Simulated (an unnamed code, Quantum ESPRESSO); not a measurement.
## GaAs (001), zinc blende: biaxial strain and the free axis

A thin film takes the in-plane lattice of its substrate and is free along the normal. How do the free axis and the stress follow the misfit? The strained cell has c along the film normal; unstrained it is a = 4.0017 Å, b = 4.0017 Å, c = 5.6593 Å, α = 90.00°, β = 90.00°, γ = 90.00°, with 4 atoms.

Calculated with the unnamed code, PBEsol, PAW files of the set soft_1, cutoff 600 eV, Fermi–Dirac smearing 0.02 eV, k-mesh 7×7×5, no spin polarisation, no spin-orbit coupling.

Relaxed positions at 0 %:

```
atom       x       y       z
  As  0.5000  0.0000  0.7500
  As  0.0000  0.5000  0.2500
  Ga  0.0000  0.0000  0.0000
  Ga  0.5000  0.5000  0.5000
```

| ε∥ (%) | a (Å) | c (Å) | ε⊥ (%) | σ (GPa, tension positive) |
| --- | --- | --- | --- | --- |
| −3 | 3.8817 | 5.8049 | 2.574 | −3.92 |
| −1 | 3.9617 | 5.7049 | 0.806 | −1.27 |
| 0 | 4.0017 | 5.6556 | −0.065 | −0.07 |
| 1 | 4.0417 | 5.6042 | −0.973 | 1.04 |
| 2 | 4.0818 | 5.5523 | −1.890 | 2.06 |
| 3 | 4.1218 | 5.5010 | −2.798 | 2.96 |

**Question.** A film of this kind shows the reflection with d = c/4 at 2θ = 64.734° (Cu Kα1, λ = 1.5406 Å). What are its in-plane strain and stress?

Least squares with y = y0 + y1 ε + y2 ε² (ε in %) gives ε⊥ = −0.075 + (−0.8954) ε + (−0.0043) ε² and σ = −0.07 + (1.149) ε + (−0.046) ε² GPa. The linear terms put the ratio of free to applied strain at −0.895 and the biaxial modulus at 115 GPa.

Bragg's law gives c = 4λ/(2 sin θ) = 5.7556 Å, so ε⊥ = 1.701 %. Solving the quadratic for the root near zero gives ε∥ = −2.00 % and σ = −2.55 GPa. The run was made at −2 % and its stress is −2.55 GPa.

For a cubic crystal strained in (001), ε⊥/ε∥ = −R with R = 2C12/C11, the modulus is C11 + C12 − 2C12²/C11 = C11(1 + R/2 − R²/2), so C11 = 110 GPa and C12 = 49 GPa.

The negative ε² term means that the crystal stiffens in compression and softens in tension.

The same fit over all rows at other levels or in other programs gives the strain ratio = −0.897 with PBEsol (Quantum ESPRESSO, PseudoDojo), −0.898 with PBEsol (Quantum ESPRESSO, GBRV) and −0.911 with LDA (Quantum ESPRESSO, GBRV).

Measured cost of this study's runs, whether or not they are used above (GaAs), on shared hosts:

| program | run | level | atoms | k-mesh | cutoff | hardware | runs | wall time |
| --- | --- | --- | --- | --- | --- | --- | --- | --- |
| unnamed code | cell relaxation | PBEsol | 2 | 9×9×9 | 600 eV | 8 threads of Arm Neoverse V1 | 1 | 3.6 s |
| unnamed code | cell relaxation and bands | PBEsol | 4 | 7×7×5 | 600 eV | 8 threads of Arm Neoverse V1 | 6 | 11 to 14 s each |
| unnamed code | cell relaxation | PBEsol | 4 | 7×7×5 | 600 eV | 8 threads of Arm Neoverse V1 | 1 | 9.4 s |

[Logs are printed without paths, hosts, clocks, repeated set-up lines and the standing remarks that a program may print on its own settings, such as how far it seeks lower states.]

[This study's Quantum ESPRESSO runs used version 7.5.]
